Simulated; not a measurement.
**Lattice dynamics of NaCl(001) slab, 2 layers**

Task: relax NaCl(001) slab, 2 layers, then find its harmonic phonons.

Main program and level: unnamed code; DFT PBEsol, scalar-relativistic, plane waves, PAW.

**1. The structure**

The cell holds 4 atoms: 2 Cl and 2 Na. Its edges and angles: a = 3.988 Å, b = 3.988 Å, c = 15.820 Å, α = 90.0°, β = 90.0°, γ = 90.0°. Vacuum lies along c.

**2. Relaxation**

Harmonic phonons are second derivatives at a point where the forces vanish, and they are wanted at zero stress, so atoms and cell are relaxed first.

The program solves this slab on a cell height of its own, 29.4 Å, in place of the one typed.

File input.yaml:

```yaml
crystal:
  lattice:
    - [2.82, 2.82, 0.0]
    - [-2.82, 2.82, 0.0]
    - [0.0, 0.0, 15.82]
  atoms:
    - { symbol: Cl, position: [0.5, 0.5, 0.410872] }
    - { symbol: Cl, position: [0.0, 0.0, 0.589128] }
    - { symbol: Na, position: [0.0, 0.0, 0.410872] }
    - { symbol: Na, position: [0.5, 0.5, 0.589128] }
  periodic: [true, true, false]
kpoints:
  mp_grid: { grid: [6, 6, 1] }
hamiltonian:
  xc: pbesol
scf:
  occupations: { method: gaussian, width: 0.02 }
output:
  forces: true
  stress: true
  eigenvalues: true
  write_density: true
  write_potential: true
  elf: true
  volumetric_format: npy
relax:
  adjacent_minimum: "off"
  f_tol: 0.005
  max_steps: 80
  cell: { stress_2d_tol: 0.02 }
```

On the command line:

```console
$ dft run input.yaml --threads 8 --pin off --max-ram 14336MiB --backend cpu --events-out ev --progress --plain --runs-dir out
```

Numbers of over 12 decimals in the logs are rounded to 6 here.

Output:

```text
Warning: crystal.periodic: the lattice vector that does not repeat stood 0.000° off the slab's normal, 15.820 Å along it as the deck builds it. The run solves the slab on a vector along the normal, 29.440 Å long, with every atom where it was (on the deck's vector they left 13.00 Å outside them, and the widest stretch free of ions among them is 2.82 Å). A fractional position that the run reports is one of the run's ce [...]
crystal.periodic: the lattice vector that does not repeat stood 0.000° off the slab's normal, 15.820 Å along it as the deck builds it. The run solves the slab on a vector along the normal, 29.440 Å long, with every atom where it was (on the deck's vector they left 13.00 Å outside them, and the widest stretch free of ions among them is 2.82 Å). A fractional position that the run reports is one of the run's cell, which [...]
Engine: dft, aarch64-unknown-linux-gnu
Pseudopotentials: kind: paw
Pseudopotential: Cl, paw, valence charge 7, recommended cutoff 420 eV (normal), Cl.paw
Pseudopotential: Na, paw, valence charge 9, recommended cutoff 420 eV (normal), Na.paw
Functional definition: PBEsol
  exchange = pbesol_x
  correlation = pbesol_c
Crystal: 4 atoms, lattice volume = 468.238 Å³
Basis set: ecut = 420 eV, 9163 PW (Γ), exchange–correlation on 54×54×400 points (8 copies of the dense FFT grid, shifted against one another)
Bands: 20, of which v1, the nominal top of the filled ones, is band 16 counted from 1 (15 counted from 0)
Symmetry: 16 space group operations
Space group: P4/nmm (ITA 129), of the structure as read, at distance tolerance 7.8e-5 Å
k-points: 10 of 36
Non-local potential: Cl, projectors of the file, l = 0: 2, l = 1: 2, l = 2: 2
Non-local potential: Na, projectors of the file, l = 0: 3, l = 1: 2, l = 2: 1
PAW form: soft (Blöchl's): semilocal exchange-correlation on the pseudo side does not see the compensation charge
PAW frozen core: Cl, regenerated for the run's functional, and the local potential with it (the file was generated under x = pbe(κ = 0.804, μ = 0.219515), c = pbe(β = 0.066725))
PAW frozen core: Na, regenerated for the run's functional, and the local potential with it (the file was generated under x = pbe(κ = 0.804, μ = 0.219515), c = pbe(β = 0.066725))
PAW one-centre angular grid: Cl, 110 points (default); XC on 64 Gauss nodes
PAW one-centre angular grid: Na, 110 points (default); XC on 64 Gauss nodes
Initial density: superposition of atomic densities (neutral atoms: chi_scale 0, normalization atom), corrected by the library's trained network
Initial wavefunctions: pseudopotential atomic-orbital guess
Functional: x = pbesol(κ = 0.804, μ = 0.123457), c = pbesol(β = 0.046)
SCF iter   1: F=—  HF=-5080.217958 eV  |F-HF|=—  |Δ(HF+E_count)|=         —  Δρ=1.51e-3  dr2=1.43e-2  ethr=1.77e-3  ⟨swp⟩=9.9  Hψ=1276  notcnv=0
preconditioner: auto → Resta (q_TF=auto, 1.745 Å⁻¹)  ε∞=1.4  [insulator: Δε(μ)=4.851 eV  Ē_g=10.675 eV  σ=0.020 eV  W_gap=1.00  n_scr=44 (ndim 8)  ℏωp=6.9 eV  f_vac=0.775  D(μ)=0.00/eV (n_scr^D=0)  ε∞_Penn≈1.4  vacuum switching on, ρ_ref=8.3e-3 e/Å³]
SCF iter   2: F=—  HF=-5080.212353 eV  |F-HF|=—  |Δ(HF+E_count)|=   5.60e-3  Δρ=4.12e-4  dr2=6.13e-4  ethr=4.46e-5  ⟨swp⟩=4.4  Hψ=602  notcnv=0
SCF iter   3: F=—  HF=-5080.212487 eV  |F-HF|=—  |Δ(HF+E_count)|=   1.33e-4  Δρ=1.50e-4  dr2=8.80e-5  ethr=1.91e-6  ⟨swp⟩=3.2  Hψ=389  notcnv=0
SCF iter   4: F=—  HF=-5080.212642 eV  |F-HF|=—  |Δ(HF+E_count)|=   1.56e-4  Δρ=2.26e-5  dr2=1.89e-6  ethr=2.75e-7  ⟨swp⟩=2.9  Hψ=316  notcnv=0
iter 5 did not close the SCF: its close was put off for the readings that it lacked (scf_convergence_deferred on its scf_iter line)
SCF iter   5: F=-5080.212647 eV  HF=-5080.212646 eV  |F-HF|=3.56e-7  |Δ(HF+E_count)|=   4.04e-6  Δρ=5.40e-6  dr2=9.59e-8  ethr=5.91e-9  ⟨swp⟩=3.0  Hψ=439  notcnv=0
iter 6 did not close the SCF: its close was put off until two iterations running show no level that it waits for move by more than its bar (scf_convergence_deferred on its scf_iter line)
SCF iter   6: F=-5080.212647 eV  HF=-5080.212647 eV  |F-HF|=3.09e-8  |Δ(HF+E_count)|=   3.48e-7  Δρ=1.51e-6  dr2=1.53e-8  ethr=3.00e-10  ⟨swp⟩=13.2  Hψ=1779  notcnv=0
iter 7 did not close the SCF: its close was put off until two iterations running show no level that it waits for move by more than its bar (scf_convergence_deferred on its scf_iter line)
SCF iter   7: F=-5080.212647 eV  HF=-5080.212647 eV  |F-HF|=1.23e-8  |Δ(HF+E_count)|=   2.58e-8  Δρ=3.96e-7  dr2=5.33e-10  ethr=4.77e-11  ⟨swp⟩=7.9  Hψ=1354  notcnv=0
iter 8 did not close the SCF: its close was put off until two iterations running show no level that it waits for move by more than its bar (scf_convergence_deferred on its scf_iter line)
SCF iter   8: F=-5080.212647 eV  HF=-5080.212647 eV  |F-HF|=3.74e-10  |Δ(HF+E_count)|=   1.21e-8  Δρ=4.89e-8  dr2=1.17e-11  ethr=1.66e-12  ⟨swp⟩=8.0  Hψ=1221  notcnv=0
iter 9 did not close the SCF: its close was put off until two iterations running show no level that it waits for move by more than its bar (scf_convergence_deferred on its scf_iter line)
SCF iter   9: F=-5080.212647 eV  HF=-5080.212647 eV  |F-HF|=1.82e-11  |Δ(HF+E_count)|=  3.59e-10  Δρ=5.57e-9  dr2=1.49e-13  ethr=1.00e-12  ⟨swp⟩=5.4  Hψ=909  notcnv=0
SCF iter  10: F=-5080.212647 eV  HF=-5080.212647 eV  |F-HF|=5.46e-12  |Δ(HF+E_count)|=  2.55e-11  Δρ=8.80e-10  dr2=4.26e-15  ethr=1.00e-12  ⟨swp⟩=3.2  Hψ=702  notcnv=0
SCF 1 converged in 10 iterations: F = -5080.212647 eV  dr2 = 4.26e-15
  greatest PAW one-centre occupation: 0.999 electrons in one spin orbital (limit 2), on the Na atom at site 3 (counted from 0), in its partial waves of l = 0
relax step   1: F+E_penalty+E_count = -5080.21264672 eV  Δ(F+E_penalty+E_count) = +0.000e0 eV  max|allowed force component| = 1.898e-1 eV/Å  Δτ_max = 0.0000 Å  P = -1.194 N/m  Ω = 468.238 Å³  fix = [c, alpha, beta]  reactions: c +0.000 N/m  (10 SCF iters, accepted)
Crystal: 4 atoms, lattice volume = 457.935 Å³
Basis set: ecut = 420 eV, 9035 PW (Γ), exchange–correlation on 54×54×400 points (8 copies of the dense FFT grid, shifted against one another)
Initial density: handed on by an earlier stage of this run
Initial wavefunctions: those handed on with the density
iter 1 solved again at ethr=1.04e-4 eV; its pass at ethr=3.10e-3 eV (dr2=3.32e-2 eV) is discarded
SCF iter   1: F=—  HF=-5080.253856 eV  |F-HF|=—  |Δ(HF+E_count)|=         —  Δρ=1.07e-3  dr2=3.26e-2  ethr=1.04e-4  ⟨swp⟩=2.0  Hψ=1390  notcnv=0
[...]
SCF iter   1: F=—  HF=-5080.270347 eV  |F-HF|=—  |Δ(HF+E_count)|=         —  Δρ=6.91e-4  dr2=1.33e-2  ethr=4.15e-5  ⟨swp⟩=2.0  Hψ=1316  notcnv=0
preconditioner: auto → Resta (q_TF=auto, 1.757 Å⁻¹)  ε∞=1.4  [insulator: Δε(μ)=5.230 eV  Ē_g=11.241 eV  σ=0.020 eV  W_gap=1.00  n_scr=44 (ndim 8)  ℏωp=7.0 eV  f_vac=0.775  D(μ)=0.00/eV (n_scr^D=0)  ε∞_Penn≈1.4  vacuum switching on, ρ_ref=9.2e-3 e/Å³]
SCF iter   2: F=—  HF=-5080.266172 eV  |F-HF|=—  |Δ(HF+E_count)|=   4.17e-3  Δρ=3.82e-4  dr2=5.53e-4  ethr=4.15e-5  ⟨swp⟩=3.0  Hψ=329  notcnv=0
SCF iter   3: F=—  HF=-5080.265973 eV  |F-HF|=—  |Δ(HF+E_count)|=   2.00e-4  Δρ=1.16e-4  dr2=8.71e-5  ethr=1.73e-6  ⟨swp⟩=2.2  Hψ=282  notcnv=0
SCF iter   4: F=—  HF=-5080.265995 eV  |F-HF|=—  |Δ(HF+E_count)|=   2.29e-5  Δρ=2.00e-5  dr2=1.39e-6  ethr=2.72e-7  ⟨swp⟩=2.5  Hψ=320  notcnv=0
iter 5 did not close the SCF: its close was put off until two iterations running show no level that it waits for move by more than its bar (scf_convergence_deferred on its scf_iter line)
SCF iter   5: F=-5080.265997 eV  HF=-5080.265997 eV  |F-HF|=2.13e-8  |Δ(HF+E_count)|=   1.79e-6  Δρ=5.13e-6  dr2=1.10e-7  ethr=1.25e-9  ⟨swp⟩=16.0  Hψ=1859  notcnv=0
iter 6 did not close the SCF: its close was put off until two iterations running show no level that it waits for move by more than its bar (scf_convergence_deferred on its scf_iter line)
SCF iter   6: F=-5080.265997 eV  HF=-5080.265997 eV  |F-HF|=3.37e-10  |Δ(HF+E_count)|=   1.87e-8  Δρ=1.03e-6  dr2=3.23e-9  ethr=3.44e-10  ⟨swp⟩=9.0  Hψ=1518  notcnv=0
SCF iter   7: F=-5080.265997 eV  HF=-5080.265997 eV  |F-HF|=5.07e-10  |Δ(HF+E_count)|=  3.82e-11  Δρ=2.09e-7  dr2=9.31e-11  ethr=1.01e-11  ⟨swp⟩=6.0  Hψ=1190  notcnv=0
SCF 3 converged in 7 iterations: F = -5080.265997 eV  dr2 = 9.31e-11
relax step   3: F+E_penalty+E_count = -5080.26599718 eV  Δ(F+E_penalty+E_count) = -1.639e-2 eV  max|allowed force component| = 5.118e-2 eV/Å  Δτ_max = 0.0550 Å  P = -0.317 N/m  Ω = 449.285 Å³  energy of the carried Pulay correction = +4.597e-5 eV  fix = [c, alpha, beta]  reactions: c +0.000 N/m  (7 SCF iters, dr2 threshold 4.00e-7 eV, accepted)
[...]
relax step   4: F+E_penalty+E_count = -5080.26988486 eV  Δ(F+E_penalty+E_count) = -3.888e-3 eV  max|allowed force component| = 1.211e-2 eV/Å  Δτ_max = 0.0219 Å  P = -0.105 N/m  Ω = 444.429 Å³  energy of the carried Pulay correction = +5.805e-5 eV  fix = [c, alpha, beta]  reactions: c +0.000 N/m  (6 SCF iters, dr2 threshold 1.64e-7 eV, accepted)
[...]
relax step   5: F+E_penalty+E_count = -5080.27025473 eV  Δ(F+E_penalty+E_count) = -3.699e-4 eV  max|allowed force component| = 1.119e-3 eV/Å  Δτ_max = 0.0076 Å  P = -0.006 N/m  Ω = 442.377 Å³  energy of the carried Pulay correction = +6.320e-5 eV  fix = [c, alpha, beta]  reactions: c +0.000 N/m  (8 SCF iters, accepted)
Initial wavefunctions: pseudopotential atomic-orbital guess (no wavefunctions were taken with the density)
iter 1 solved again at ethr=2.34e-7 eV; its pass at ethr=3.10e-3 eV (dr2=7.48e-5 eV) is discarded
SCF iter   1: F=—  HF=-5080.270335 eV  |F-HF|=—  |Δ(HF+E_count)|=         —  Δρ=9.68e-6  dr2=4.97e-8  ethr=2.34e-7  ⟨swp⟩=5.1  Hψ=2099  notcnv=0
eigensolver tolerance schedule: the retry pair's looser diagonalisation over-reported the residual by 1502.41 of it (diagonalisation noise at 0.13 of the residual, at the tolerance the schedule requests for it); recorded, not acted on — ethr = c·dr2/N_el stays at c = 1.0e-1
preconditioner: auto → Resta (q_TF=auto, 1.761 Å⁻¹)  ε∞=1.4  [insulator: Δε(μ)=5.206 eV  Ē_g=11.204 eV  σ=0.020 eV  W_gap=1.00  n_scr=44 (ndim 8)  ℏωp=7.1 eV  f_vac=0.774  D(μ)=0.00/eV (n_scr^D=0)  ε∞_Penn≈1.4  vacuum switching on, ρ_ref=9.1e-3 e/Å³]
SCF iter   2: F=—  HF=-5080.270159 eV  |F-HF|=—  |Δ(HF+E_count)|=   1.76e-4  Δρ=4.64e-6  dr2=1.15e-8  ethr=1.55e-10  ⟨swp⟩=3.9  Hψ=537  notcnv=0
SCF iter   3: F=—  HF=-5080.270159 eV  |F-HF|=—  |Δ(HF+E_count)|=   3.81e-8  Δρ=7.07e-7  dr2=1.51e-9  ethr=3.61e-11  ⟨swp⟩=2.0  Hψ=360  notcnv=0
SCF iter   4: F=—  HF=-5080.270159 eV  |F-HF|=—  |Δ(HF+E_count)|=  2.96e-10  Δρ=2.87e-7  dr2=9.39e-11  ethr=4.73e-12  ⟨swp⟩=3.9  Hψ=423  notcnv=0
SCF iter   5: F=—  HF=-5080.270159 eV  |F-HF|=—  |Δ(HF+E_count)|=  2.11e-10  Δρ=8.00e-8  dr2=6.30e-12  ethr=1.00e-12  ⟨swp⟩=2.3  Hψ=260  notcnv=0
SCF iter   6: F=-5080.270159 eV  HF=-5080.270159 eV  |F-HF|=1.09e-11  |Δ(HF+E_count)|=  2.36e-11  Δρ=1.60e-8  dr2=3.40e-13  ethr=1.00e-12  ⟨swp⟩=8.7  Hψ=1140  notcnv=0
SCF 6 converged in 6 iterations: F = -5080.270159 eV  dr2 = 3.40e-13
relax step   6: F+E_penalty+E_count = -5080.27015868 eV  Δ(F+E_penalty+E_count) = +9.604e-5 eV  max|allowed force component| = 1.136e-3 eV/Å  Δτ_max = 0.0000 Å  P = -0.005 N/m  Ω = 442.377 Å³  fix = [c, alpha, beta]  reactions: c +0.000 N/m  stress off target by 5.03e-3 N/m on what of the cell is left free  SCF on the basis re-selected at this cell (its energy is not comparable with the rows above)  (6 SCF iters)
basis re-selected at this cell: Δ(F+E_penalty+E_count) = +9.604e-5 eV, ΔP = +0.001 N/m vs the last step (what re-selecting the basis moved, of the pressure what is left beyond the Pulay correction that the steps carried, after the strain that the cell walked since its last selection, with what the two solves' SCF thresholds leave and, on support functions, any second-order correction that the steps lacked; it is no m [...]
SCF converged after 6 iterations
Free energy (F): -5080.270159 eV
Harris-Foulkes:  -5080.270159 eV  (|F-HF|=1.09e-11)
Internal energy: -5080.270159 eV  (E = F + TS)
E sigma→0 (E₀):  -5080.270159 eV
Fermi energy:    -4.243746 eV
--- Per-component energies (eV) ---
  E_band       = -718.717963
  E_kinetic    = 565.043373
  E_local      = -38118.108497  (includes V_loc(G=0)·N_el)
  E_nonlocal   = 289.662526
  E_hartree    = 18480.363550
  E_xc         = -289.759700
  E_vxc        = -343.353256  (∫ρ·V_xc dr)
  E_paw        = -1790.648188  (= ΣΔE_a)
  E_vpaw       = -72.689383  (= ΣTr[D̂ρ^β])
  E_aug_tail   = 0.000152  (compensation charges beyond the density's cutoff)
  E_ewald      = 15782.910374
  E_core_change = 0.266252  (= ΣΔE_core)
  E_smearing   = -0.000000  (= −TS)
  E_closure    = 0.000000  (closes the sum)
  Σ components = -5080.270159   (vs F -5080.270159, Δ=0.00e0)
--- Forces (eV/Å), atoms counted from 1 ---
  atom   1  Cl     0.00000000     0.00000000    -0.00113571
  atom   2  Cl     0.00000000     0.00000000     0.00113571
  atom   3  Na    -0.00000000     0.00000000    -0.00011578
  atom   4  Na    -0.00000000     0.00000000     0.00011578
  max |Σ_I F_I| component: 1.36e-20 eV/Å
--- 2D stress c σ (N/m, compression-positive) ---
       -0.005030       0.000000       0.000000
       -0.000000      -0.005030       0.000000
        0.000000       0.000000       0.000000
  P = ½ c Tr σ = -0.0050 N/m
--- Band table (eV; the first three rows and the last of 10) ---
  k-point 0: bands = [... 12 lower, -7.1148, -7.1148, -6.8467, -6.8467, -1.6408 (-1.6408°), -0.7668 (-0.7673°), 0.1270, 0.3642]
  k-point 1: bands = [... 12 lower, -7.2085, -7.0859, -7.0039, -6.8523, -1.1481 (-1.1481°), -0.5137 (-0.5142°), 0.4199, 0.6639]
  k-point 2: bands = [... 12 lower, -7.4333, -7.0406, -7.0137, -6.8771, -0.0733 (-0.0733°), 0.0378 (0.0377°), 1.0207, 1.3978]
  k-point 9: bands = [... 12 lower, -7.7457, -7.7457, -7.1615, -7.1615, 0.9481, 0.9481, 1.6956, 1.6956]
  ° read free of the cell's end (the report's vacuum.weakly_bound_levels)
--- Relaxed structure (5 steps of the walk, 5 accepted, 1 SCFs on fresh bases) ---
  F+E_penalty+E_count = -5080.27015868 eV   max|allowed force component| = 1.136e-3 eV/Å   (the final SCF, on the basis selected at the relaxed cell)
  cell:  # Å, volume = 442.3765 Å³
    - [2.741019, 2.741019, 0.0]
    - [-2.741019, 2.741019, 0.0]
    - [0.0, 0.0, 29.440020]
  atoms:
    - { symbol: Cl, position: [0.500000, 0.500000, 0.218830] }
    - { symbol: Cl, position: [0, 0, 0.318534] }
    - { symbol: Na, position: [0, 0, 0.223937] }
    - { symbol: Na, position: [0.500000, 0.500000, 0.313427] }
```

It took 8.6 s on 8 threads of Arm Neoverse V1, shared host; peak memory 0.87 GiB.

Step by step:

```csv
step,energy less that of the first step (eV),largest force component (eV/Å),volume (Å³)
1,0.0000,0.1898,468.24
2,-0.0370,0.1220,457.94
3,-0.0534,0.0512,449.28
4,-0.0572,0.0121,444.43
5,-0.0576,0.0011,442.38
6*,-0.0575,0.0011,442.38
```

Relaxation steps marked * repeat the geometry before them on a plane-wave basis chosen anew for their cell, so energy and pressure can jump there.

Forces are held to the 16 operations that the run works with; a distortion that breaks them can't arise in this run.

```csv
cell as run,before,after,change
a (Å),3.988,3.876,-2.8 %
b (Å),3.988,3.876,-2.8 %
```

The atoms that moved most (Å, along periodic axes as changes of fractional coordinates times the final cell, across vacuum about the mean position):

```csv
atom,dx,dy,dz,length
Na4,0.000,0.000,-0.093,0.093
Na3,0.000,0.000,0.093,0.093
Cl2,0.000,0.000,0.058,0.058
Cl1,0.000,0.000,-0.058,0.058
```

Final coordinates:

```xyz
4
Lattice="2.7410 2.7410 0.0000 -2.7410 2.7410 0.0000 0.0000 0.0000 29.4400" Properties=species:S:1:pos:R:3
Cl    0.0000    2.7410    6.4424
Cl    0.0000    0.0000    9.3776
Na    0.0000    0.0000    6.5927
Na    0.0000    2.7410    9.2273
```

This step gave:

* gap on the k-mesh: 5.206 eV
* direct gap on mesh: 5.206 eV
* area per atom: 3.757 Å²

Valence density in the ac plane at fractional y = 0.000, with atoms of Cl and Na within 0.2 Å of it. It is the smooth field of the valence electrons, not physical close to the nuclei.

Ten steps, logarithmic in the rise over the least value, from '0' (0 e/Å³) to '9' (12 e/Å³), each cell a mean:
```
00000000000000
00000000000000
00000000000000
00000000000000
00000000000000
00000000000000
00000000000000
00000000000000
00000000000000
00000000000000
00000000000000
00000000000000
00000000000000
00000000000000
00000000000000
44321000001234
45542100013455
22110000000112
98510000000269
21000000000012
00000000000000
00000000000000
00000000000000
00000000000000
```
Columns run along a (3.9 Å), rows up along c (29.4 Å). Atoms in or near the plane, at fractional coordinates: Cl at (0.00, 0.32), Na at (0.00, 0.22).

ELF in the ac plane at fractional y = 0.000, with atoms of Cl and Na within 0.2 Å of it. It is the smooth field of the valence electrons, not physical close to the nuclei.

Ten even steps from '0' (0.00) to '9' (0.85), each cell a mean:
```
00000000000000
00000000000000
00000000000000
00000000000000
00000000000000
00000000000000
00000000000000
00000000000000
00000000000000
00000000000000
00000000000000
00000000000000
00000000000000
00000000000000
22210000001122
99886300147899
68998410269998
44321000002344
56510000000366
21000000000011
00000000000000
00000000000000
00000000000000
00000000000000
```
Columns run along a (3.9 Å), rows up along c (29.4 Å). Atoms in or near the plane, at fractional coordinates: Cl at (0.00, 0.32), Na at (0.00, 0.22).

Electrostatic potential energy in the ac plane at fractional y = 0.000, with atoms of Cl and Na within 0.2 Å of it. With pseudopotentials it is smooth inside the atoms' cores, unlike the true potential.

Ten even steps from '0' (-20 eV) to '9' (0 eV), each cell a mean:
```
99999999999999
99999999999999
99999999999999
99999999999999
99999999999999
99999999999999
99999999999999
99999999999999
99999999999999
99999999999999
99999999999999
99999999999999
99999999999999
99999999999999
99999999999999
45689999999865
00158999998310
67889999999887
00168999987500
66789999998876
99999999999999
99999999999999
99999999999999
99999999999999
```
Columns run along a (3.9 Å; values clipped at the 3rd and 97th percentile), rows up along c (29.4 Å). Atoms in or near the plane, at fractional coordinates: Cl at (0.00, 0.32), Na at (0.00, 0.22).

**3. Relaxing to small forces for the phonons**

Phonons need a cell at rest on their own settings, so the relaxation is repeated with tight tolerances on forces and stress, using the mesh and the filling of the phonon run that follows.

File input.yaml:

```yaml
crystal:
  lattice:
    - [2.7410186142, 2.7410186142, 0.0]
    - [-2.7410186142, 2.7410186142, 0.0]
    - [0.0, 0.0, 29.44001984]
  atoms:
    - { symbol: Cl, position: [0.5, 0.5, 0.2188300005] }
    - { symbol: Cl, position: [0.0, 0.0, 0.3185337678] }
    - { symbol: Na, position: [0.0, 0.0, 0.2239371768] }
    - { symbol: Na, position: [0.5, 0.5, 0.3134265915] }
  periodic: [true, true, false]
kpoints:
  mp_grid: { grid: [8, 8, 1] }
hamiltonian:
  xc: pbesol
scf:
  occupations: { method: fixed }
output:
  forces: true
  stress: true
  eigenvalues: true
relax:
  adjacent_minimum: "off"
  f_tol: 0.001
  max_steps: 60
  cell: { stress_2d_tol: 0.002 }
```

Output:

```text
[...]
Crystal: 4 atoms, lattice volume = 442.377 Å³
Basis set: ecut = 420 eV, 8715 PW (Γ), exchange–correlation on 54×54×400 points (8 copies of the dense FFT grid, shifted against one another)
Bands: 20, of which v1, the nominal top of the filled ones, is band 16 counted from 1 (15 counted from 0)
Symmetry: 16 space group operations
[...]
k-points: 15 of 64
[...]
--- Relaxed structure (3 steps of the walk, 3 accepted, 1 SCFs on fresh bases) ---
[...]
cell:  # Å, volume = 442.2921 Å³
    - [2.740757, 2.740757, 0.0]
    - [-2.740757, 2.740757, 0.0]
    - [0.0, 0.0, 29.44001984]
  atoms:
    - { symbol: Cl, position: [0.5, 0.5, 0.218809] }
    - { symbol: Cl, position: [0, 0, 0.318555] }
    - { symbol: Na, position: [0, 0, 0.223937] }
    - { symbol: Na, position: [0.5, 0.5, 0.313427] }
[key lines of the parts left out:]
SCF converged after 10 iterations
Free energy (F): -5080.270200 eV
Fermi energy:    -6.848314 eV
P = ½ c Tr σ = -0.0018 N/m
```

Run time: 6.6 s. Hardware: 8 threads; peak memory 0.91 GiB; 44 s of CPU time.

Little changed from the start: no atom moved by 0.005 Å and no cell edge by 0.1 %.

Numbers from this step:

```
gap on the k-mesh  : 5.207 eV
direct gap on mesh : 5.207 eV
area per atom      : 3.756 Å²
```

The largest force component left is 0.14 meV/Å, within the tolerances set.

(Part 1 of 2 ends here.)

[Logs are printed without paths, hosts, clocks, repeated set-up lines and the standing remarks that a program may print on its own settings, such as how far it seeks lower states.]

[Hosts, paths, dates, database ids (printed as entryN), source tags and the programs' standing remarks are cut or masked in the printed files.]
